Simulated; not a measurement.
## What other settings do to the phonons of SnOs (built on the sites of a database entry of ZrRu)

Wanted: the effect of changed and faulty phonon settings on SnOs (built on the sites of a database entry of ZrRu).

Method: DFT PBE, scalar-relativistic, plane waves, norm-conserving pseudopotentials.

The structure was built from a prototype and need not be the compound's stable phase.

## 1. Starting point

Symmetry: Pm-3m, No. 221, cubic system. Conventional cell: a = 3.254 Å, b = 3.254 Å, c = 3.254 Å, α = 90.00°, β = 90.00°, γ = 90.00°. Nearest to Sn lie 8 Os at 2.82 Å. Nearest to Os lie 8 Sn at 2.82 Å. Farther neighbours are not listed.

## 2. Linear response at the zone centre

The cell comes from relaxations at this level that are not shown. The zone centre comes first: it holds the modes that light can see, as far as symmetry allows. No field response is asked, since the mesh shows no gap.

Contents of input.yaml:

```yaml
crystal:
  lattice:
    - [3.2538998202, 0.0, 0.0]
    - [0.0, 3.2538998202, 0.0]
    - [0.0, 0.0, 3.2538998202]
  atoms:
    - { symbol: Sn, position: [0.5, 0.5, 0.5] }
    - { symbol: Os, position: [0.0, 0.0, 0.0] }
kpoints:
  mp_grid: { grid: [12, 12, 12] }
hamiltonian:
  xc: pbe
  pseudopotentials: { kind: nc }
scf:
  occupations: { method: methfessel_paxton, width: 0.15 }
output:
  eigenvalues: true
phonons:
  method: dfpt
```

On the command line:

```sh
> dft run input.yaml --threads 4 --pin off --max-ram 7168MiB --backend cpu --events-out ev --progress --plain --runs-dir out
```

Numbers of over 12 decimals in the logs are rounded to 6 here.

What it wrote:

```text
Engine: dft, aarch64-unknown-linux-gnu
Pseudopotentials: kind: nc
Pseudopotential: Sn, nc, valence charge 14, recommended cutoff 979.609905 eV (normal), Sn.nc.paw
Pseudopotential: Os, nc, valence charge 16, recommended cutoff 1006.821291 eV (normal), Os.nc.paw
Functional definition: PBE
  parameter kappa = 0.804
  parameter beta = 0.066725
  exchange = pbe_x(kappa = kappa, mu = beta*pi^2/3)
  correlation = pbe_c(beta = beta)
Crystal: 2 atoms, lattice volume = 34.452 Å³
Basis set: ecut = 1006.821291 eV, 2517 PW (Γ), exchange–correlation on 72×72×72 points (8 copies of the dense FFT grid, shifted against one another)
Bands: 19, of which v1, the nominal top of the filled ones, is band 15 counted from 1 (14 counted from 0)
Symmetry: 48 space group operations
k-points: 196 of 1728 (irreducible under 8 space group operations, time reversal used)
Non-local potential: Sn, projectors of the file, l = 0: 3, l = 1: 3, l = 2: 2, l = 3: 2
Non-local potential: Os, projectors of the file, l = 0: 2, l = 1: 2, l = 2: 2, l = 3: 2
Initial density: superposition of atomic densities (chi_scale 0.1, normalization cell, long waves kept (reshape's long-wave potential 0.00 eV rms))
Initial wavefunctions: pseudopotential atomic-orbital guess
Functional: x = pbe(κ = 0.804, μ = 0.219515), c = pbe(β = 0.066725)
SCF iter   1: F=—  HF=-4958.367778 eV  |F-HF|=—  |Δ(HF+E_count)|=         —  Δρ=3.90e-2  dr2=2.99e-1  ethr=3.10e-3  ⟨swp⟩=7.7  Hψ=22143  notcnv=0
preconditioner: auto → none  [metal: Δε(μ)=0.044 eV  Ē_g=15.674 eV  σ=0.150 eV  W_gap=0.25  n_scr=6 (ndim 8)  ℏωp=29.7 eV  f_vac=0.000  D(μ)=0.38/eV (n_scr^D=0)  sad-step TF]
SCF iter   2: F=—  HF=-4958.309167 eV  |F-HF|=—  |Δ(HF+E_count)|=   5.86e-2  S|Δr|=    0.00e0  Δρ=2.31e-2  dr2=1.24e-1  ethr=9.96e-4  ⟨swp⟩=3.3  Hψ=8197  notcnv=0
SCF iter   3: F=—  HF=-4958.277855 eV  |F-HF|=—  |Δ(HF+E_count)|=   3.13e-2  S|Δr|=    0.00e0  Δρ=7.61e-3  dr2=3.29e-2  ethr=4.13e-4  ⟨swp⟩=4.2  Hψ=9907  notcnv=0
SCF iter   4: F=—  HF=-4958.271266 eV  |F-HF|=—  |Δ(HF+E_count)|=   6.59e-3  S|Δr|=    0.00e0  Δρ=2.52e-3  dr2=1.30e-3  ethr=1.10e-4  ⟨swp⟩=3.2  Hψ=7767  notcnv=0
SCF iter   5: F=—  HF=-4958.270978 eV  |F-HF|=—  |Δ(HF+E_count)|=   2.88e-4  S|Δr|=    0.00e0  Δρ=5.08e-4  dr2=2.59e-5  ethr=4.35e-6  ⟨swp⟩=3.9  Hψ=8504  notcnv=0
SCF iter   6: F=—  HF=-4958.270971 eV  |F-HF|=—  |Δ(HF+E_count)|=   7.24e-6  S|Δr|=    0.00e0  Δρ=4.45e-5  dr2=1.75e-7  ethr=8.62e-8  ⟨swp⟩=3.6  Hψ=8382  notcnv=0
SCF iter   7: F=—  HF=-4958.270971 eV  |F-HF|=—  |Δ(HF+E_count)|=   1.23e-7  S|Δr|=    0.00e0  Δρ=1.03e-5  dr2=9.98e-9  ethr=5.83e-10  ⟨swp⟩=4.3  Hψ=9344  notcnv=0
SCF iter   8: F=—  HF=-4958.270971 eV  |F-HF|=—  |Δ(HF+E_count)|=   6.64e-9  S|Δr|=    0.00e0  Δρ=1.29e-6  dr2=1.14e-10  ethr=3.33e-11  ⟨swp⟩=3.4  Hψ=8283  notcnv=0
SCF iter   9: F=-4958.270971 eV  HF=-4958.270971 eV  |F-HF|=9.09e-13  |Δ(HF+E_count)|=  1.18e-11  S|Δr|=    0.00e0  Δρ=1.17e-7  dr2=1.62e-12  ethr=1.00e-12  ⟨swp⟩=16.4  Hψ=34025  notcnv=0
SCF 1 converged in 9 iterations: F = -4958.270971 eV  dr2 = 1.62e-12
DFPT response loops at Γ: preconditioner auto → Kerker (q_TF=auto, 2.666 Å⁻¹) (partly filled bands, converged f_vac=0.000); β = 1.00, the filter's whole step (`scf.mixing.beta` (0.50) is not read by the response loops under this deck's `scf.mixing.preconditioner`; to damp them name `kerker` or `kerker_dos`, under which they read `scf.mixing.beta`, and type it under 1.00, their step now; both keys bind the ground state too); Broyden in place of MSR1
SCF converged after 9 iterations
Stability not checked: this state was not tested for a lower state beside it, because cold or Methfessel-Paxton smearing, or corrected tetrahedra, fill the levels in a way that the test cannot read (fill_not_monotonic; see scf.lower_state_search)
Free energy (F): -4958.270971 eV
Harris-Foulkes:  -4958.270971 eV  (|F-HF|=9.09e-13)
Internal energy: -4958.271668 eV  (E = F + TS)
E sigma→0 (E₀):  -4958.271145 eV
Entropy (-TS):   0.000697 eV (0.349 meV/atom)
Fermi energy:    19.856115 eV
--- Per-component energies (eV) ---
  E_band       = -111.689985
  E_kinetic    = 2127.920819
  E_local      = -1978.432314  (includes V_loc(G=0)·N_el)
  E_nonlocal   = -992.142592
  E_hartree    = 738.743669
  E_xc         = -1221.755693
  E_vxc        = -746.523267  (∫ρ·V_xc dr)
  E_ewald      = -3632.605557
  E_smearing   = 0.000697  (= −TS)
  E_closure    = 0.000000  (closes the sum)
  Σ components = -4958.270971   (vs F -4958.270971, Δ=0.00e0)
--- Band table (eV; the first three rows and the last of 196) ---
  k-point 0: bands = [... 11 lower, 16.0965, 19.2836, 19.2836, 19.2836, 22.2022, 22.2022, 22.2022, 26.6345]
  k-point 1: bands = [... 11 lower, 16.1142, 19.0067, 19.0067, 19.2811, 21.5557, 22.6042, 22.6042, 27.2163]
  k-point 2: bands = [... 11 lower, 16.1635, 18.4483, 18.4483, 19.2745, 20.4945, 23.5413, 23.5413, 28.0008]
  k-point 195: bands = [... 11 lower, 14.0825, 16.3581, 20.5382, 20.5382, 22.5075, 22.5075, 22.5075, 23.9485]
--- Phonons (Γ-DFPT): 2 representative perturbations + reference, on 196 of 1728 k-points (Σ response iterations 6) ---
  k mesh reduced under 8 symmetry operations, with k and −k counted as one. Each operation leaves every solved perturbation unchanged. A smaller set is not used because it would not reduce the number of displacements times k-points to solve
  ASR residual: 9.689e-5 → 0.000e0 eV/Å²; symmetrization residual: 2.466e-5 eV/Å²
  ASR residual per site (eV/Å²): 7.00e-5 9.69e-5
  Γ frequencies (cm⁻¹): 0.00 0.00 0.00 142.97 142.97 142.97
  non-analytic LO–TO correction: not included (Born effective charges unavailable; polar crystals: no LO–TO splitting at Γ)
```

The job ended after 30 s (4 threads of Arm Neoverse V2, shared host; peak memory 1.6 GiB; 1.9 min of CPU time).

This step gave:

| Item | Value |
| --- | --- |
| volume per atom | 17.23 Å³ |
| gap on the k-mesh | 0 eV |
| sum-rule residual before enforcement | 9.69e-5 eV/Å² |
| point group | m-3m |
| highest optical mode at the zone centre (no LO-TO term) | 143.0 cm⁻¹ |
| lowest optical zone-centre mode | 143.0 cm⁻¹ |

Patterns of degenerate modes are one choice out of their space. The modes at Γ (shares of kinetic energy by element, %):

| mode | frequency (cm⁻¹) | symmetry | Sn % | Os % |
| --- | --- | --- | --- | --- |
| 1 | 0.0 | acoustic | 38 | 62 |
| 2 | 0.0 | acoustic | 38 | 62 |
| 3 | 0.0 | acoustic | 38 | 62 |
| 4 | 143.0 | T1u | 62 | 38 |
| 5 | 143.0 | T1u | 62 | 38 |
| 6 | 143.0 | T1u | 62 | 38 |

Displacements in mode 4 (143.0 cm⁻¹), the largest set to 1:
```
Sn1  0.00  1.00  0.00
Os2  0.00 -0.62  0.00
```

Before it was imposed, the acoustic sum rule was missed by 9.7e-5 eV/Å². Small misses are needed for a sound result but don't prove that mesh and cutoff are converged. The lowest optical mode is real, 143 cm⁻¹.

## 3. The dispersion

Stability and thermal properties need the whole zone. Linear response on a 4×4×4 q mesh gives force constants as far as a supercell of that size would.

input.yaml: that of step 2 with these lines changed.

```diff
@@ -19 +19,8 @@
   method: dfpt
+  qmesh: [4, 4, 4]
+  temperatures: { t_max: 1000, t_step: 50 }
+  qpath:
+    path:
+      - [[0.0, 0.0, 0.0], [0.0, 0.5, 0.0], [0.5, 0.5, 0.0], [0.0, 0.0, 0.0], [0.5, 0.5, 0.5], [0.0, 0.5, 0.0]]
+      - [[0.5, 0.5, 0.5], [0.5, 0.5, 0.0]]
+    npoints: 10
```

What it wrote:

```text
[...]
Crystal: 2 atoms, lattice volume = 34.452 Å³
Basis set: ecut = 1006.821291 eV, 2517 PW (Γ), exchange–correlation on 72×72×72 points (8 copies of the dense FFT grid, shifted against one another)
Bands: 19, of which v1, the nominal top of the filled ones, is band 15 counted from 1 (14 counted from 0)
Symmetry: 48 space group operations
k-points: 84 of 1728
[...]
SCF iter   1: F=—  HF=-4958.367563 eV  |F-HF|=—  |Δ(HF+E_count)|=         —  Δρ=3.90e-2  dr2=2.99e-1  ethr=3.10e-3  ⟨swp⟩=7.6  Hψ=9482  notcnv=0
[...]
SCF iter   9: F=-4958.270971 eV  HF=-4958.270971 eV  |F-HF|=0.00e0  |Δ(HF+E_count)|=  2.00e-11  S|Δr|=    0.00e0  Δρ=1.27e-7  dr2=1.97e-12  ethr=1.00e-12  ⟨swp⟩=16.2  Hψ=14429  notcnv=0
SCF 1 converged in 9 iterations: F = -4958.270971 eV  dr2 = 1.97e-12
[...]
iter 1 solved again at ethr=3.19e-8 eV; its pass at ethr=3.10e-3 eV (dr2=9.57e-6 eV) is discarded
SCF iter   1: F=—  HF=-4958.270970 eV  |F-HF|=—  |Δ(HF+E_count)|=         —  Δρ=3.97e-7  dr2=1.80e-11  ethr=3.19e-8  ⟨swp⟩=8.6  Hψ=19300  notcnv=0
eigensolver tolerance schedule: the retry pair's looser diagonalisation over-reported the residual by 533110.90 of it (diagonalisation noise at an unbounded share of the residual, at the tolerance the schedule requests for it); recorded, not acted on — ethr = c·dr2/N_el stays at c = 1.0e-1
[...]
SCF iter   2: F=—  HF=-4958.270971 eV  |F-HF|=—  |Δ(HF+E_count)|=   7.94e-7  S|Δr|=    0.00e0  Δρ=2.40e-7  dr2=1.79e-11  ethr=1.00e-12  ⟨swp⟩=6.5  Hψ=7036  notcnv=0
SCF iter   3: F=-4958.270971 eV  HF=-4958.270971 eV  |F-HF|=9.09e-13  |Δ(HF+E_count)|=  2.73e-12  S|Δr|=    0.00e0  Δρ=1.25e-7  dr2=2.43e-12  ethr=1.00e-12  ⟨swp⟩=8.8  Hψ=8308  notcnv=0
SCF 2 converged in 3 iterations: F = -4958.270971 eV  dr2 = 2.43e-12
phonons: the bands overlap, so this run is a metal and interpolates without the dipole-dipole term. If the crystal is really an insulator or semiconductor, its LO-TO splitting is missing
NSCF: frozen V_eff on 84 k-points
[...]
DFPT response loops at q = (0, 0, 0) (fractional): preconditioner auto → Kerker (q_TF=auto, 2.666 Å⁻¹) (partly filled bands, converged f_vac=0.000); β = 1.00, the filter's whole step (`scf.mixing.beta` (0.50) is not read by the response loops under this deck's `scf.mixing.preconditioner`; to damp them name `kerker` or `kerker_dos`, under which they read `scf.mixing.beta`, and type it under 1.00, their step now; both keys bind the ground state too); Broyden in place of MSR1
[...]
SCF converged after 9 iterations
[...]
Free energy (F): -4958.270971 eV
[...]
Internal energy: -4958.271668 eV  (E = F + TS)
E sigma→0 (E₀):  -4958.271145 eV
Entropy (-TS):   0.000697 eV (0.349 meV/atom)
Fermi energy:    19.856115 eV
[...]
--- Band table (eV; the first three rows and the last of 84) ---
  k-point 0: bands = [... 11 lower, 16.0965, 19.2835, 19.2835, 19.2835, 22.2022, 22.2022, 22.2022, 26.6345]
  k-point 1: bands = [... 11 lower, 16.1142, 19.0067, 19.0067, 19.2811, 21.5557, 22.6042, 22.6042, 27.2163]
  k-point 2: bands = [... 11 lower, 16.1635, 18.4483, 18.4483, 19.2745, 20.4945, 23.5413, 23.5413, 28.0008]
  k-point 83: bands = [... 11 lower, 14.0825, 16.3581, 20.5382, 20.5382, 22.5075, 22.5075, 22.5075, 23.9485]
--- Phonons (Γ-DFPT): 2 representative perturbations + reference (Σ response iterations 5) ---
  ASR residual: 1.760e-4 → 0.000e0 eV/Å²; symmetrization residual: 4.969e-5 eV/Å²
  ASR residual per site (eV/Å²): 8.32e-5 1.76e-4
  Γ frequencies (cm⁻¹): 0.00 0.00 0.00 142.97 142.97 142.97
--- Phonons (arbitrary-q DFPT): 10 irreducible q on the 4×4×4 mesh ---
  q = [0.0000, 0.0000, 0.0000] (star 1, of the zone-centre solve; hermiticity 1.81e-5, symmetrization 7.27e-15): -0.00 0.00 0.00 142.97 142.97 142.97
  q = [0.0000, 0.0000, 0.2500] (star 6, 4 solved perturbations in 1848 linear systems a pass and spin channel, the states on 588 of 1728 k-point pairs; hermiticity 5.30e-7, symmetrization 4.76e-13, the responses' own estimated error 3.6e-4 eV/Å²): 53.59 53.59 103.09 138.94 138.94 199.93
[...]
q = [0.0000, 0.2500, -0.5000] (star 12, 6 solved perturbations on 588 of 1728 k-point pairs; hermiticity 1.55e-6, symmetrization 2.69e-14, the responses' own estimated error 6.6e-4 eV/Å²): 91.69 107.26 116.66 118.53 173.22 197.74
[...]
sum rule: each row above includes the acoustic sum rule's correction from the zone centre's row sums; it moved no ω² by more than (0.50 cm⁻¹)²
  mesh force constants: q→R imaginary residual 2.43e-18; ASR residual 1.760e-4 → 0.000e0 eV/Å²; symmetrization residual 1.066e-14 eV/Å²
  interpolated dispersion: 62 rows × 6 modes
  density of states and harmonic sums: on the 20×20×20 q-mesh, interpolated from the force constants of a 4×4×4 supercell (no non-analytic term)
  largest difference from the sums on the solved wave vectors: F 1.20e-2 eV, S 1.60e-5 and C_V 4.01e-6 eV/K
  zero-point energy: 0.048925 eV/cell   skipped modes (ω ≤ 0): 3   left out of the sums: 6.25e-5 of the cell's modes: C_V's classical limit lies that fraction below 3 k_B per atom; for a crystal, a wire or a layer, F and S can be off by more, and a phonons.interpolated_qmesh denser along its periods is the remedy for the sampling
```

Run time: 10 min. Hardware: 4 threads; peak memory 4.4 GiB.

Numbers from this step:

```
sum-rule residual before enforcement                    : 1.76e-4 eV/Å²
lowest frequency on the path                            : 0 cm⁻¹
highest frequency on the path or at a solved wavevector : 231.9 cm⁻¹
mean frequency                                          : 131.5 cm⁻¹
Debye temperature (second moment)                       : 256 K
logarithmic mean frequency                              : 124.7 cm⁻¹
lowest mode on the q mesh (acoustic modes at Γ apart)   : 53.59 cm⁻¹
zero-point energy per atom                              : 24.46 meV
heat capacity at 300 K                                  : 24.06 J/(mol atoms K)
vibrational entropy at 300 K                            : 38.20 J/(mol atoms K)
```

Frequencies (cm⁻¹) solved at each irreducible wavevector; negative means imaginary. Frequencies by wavevector, by row:

| q in reciprocal lattice units | star | mode 1 | mode 2 | mode 3 | mode 4 | mode 5 | mode 6 |
| --- | --- | --- | --- | --- | --- | --- | --- |
| 0 0 0 | 1 | 0 | 0 | 0 | 143 | 143 | 143 |
| 0 0 0.25 | 6 | 53.6 | 53.6 | 103.1 | 138.9 | 138.9 | 199.9 |
| 0 0 -0.5 | 3 | 82.5 | 82.5 | 127.5 | 127.5 | 131.2 | 231.9 |
| 0 0.25 0.25 | 12 | 68.3 | 80.7 | 117.3 | 129 | 171.8 | 181.1 |
| 0 0.25 -0.5 | 12 | 91.7 | 107.3 | 116.7 | 118.5 | 173.2 | 197.7 |
| 0 -0.5 -0.5 | 3 | 99.7 | 107.2 | 107.2 | 109 | 193.9 | 193.9 |
| 0.25 0.25 0.25 | 8 | 92 | 92 | 114.8 | 163.4 | 163.4 | 165.8 |
| 0.25 0.25 -0.5 | 12 | 97.7 | 111.3 | 111.9 | 155.1 | 167.3 | 187.3 |
| 0.25 -0.5 -0.5 | 6 | 113.6 | 113.6 | 117.9 | 148.2 | 186.5 | 186.5 |
| -0.5 -0.5 -0.5 | 1 | 132.5 | 132.5 | 132.5 | 179.2 | 179.2 | 179.2 |

Symmetry leaves 10 wavevectors to solve. The lowest mode among them, the acoustic zeros apart, lies at q = (0, 0, 0.25) and is real, 53.6 cm⁻¹.

## 4. Test: a path without a q mesh

The change under test: a path without a q mesh. Against the base run the input also has a cap on SCF iterations.

input.yaml, the sections that differ from step 3:

```yaml
scf:
  occupations: { method: methfessel_paxton, width: 0.15 }
  max_iter: 100
phonons:
  method: dfpt
  qpath: { path: [[0, 0, 0], [0.5, 0, 0]], npoints: 10 }
# crystal, kpoints, hamiltonian, output: as in step 3
```

What it wrote:

```text
Error: invalid value for `phonons.qpath`: set with method: dfpt but no qmesh — the dispersion is interpolated from the force constants that qmesh's solves give; without qmesh the run has at most the zone centre's force constants, and it interpolates nothing from them; set qmesh ([4, 4, 4], say), the mesh of wave vectors that is solved, alongside qpath
```

It took 0.01 s on 4 threads; peak memory 0.15 GiB.

The program refused the input before any cycle.

The program's message: “Error: invalid value for `phonons.qpath`: set with method: dfpt but no qmesh — the dispersion is interpolated from the force constants that qmesh's solves give; without qmesh the run has at most the z …”

The fault put into the input: a path without a q mesh.

(Continued in part 2 of 2.)

[Logs are printed without paths, hosts, clocks, repeated set-up lines and the standing remarks that a program may print on its own settings, such as how far it seeks lower states.]

[Hosts, paths, dates, database ids (printed as entryN), source tags and the programs' standing remarks are cut or masked in the printed files.]
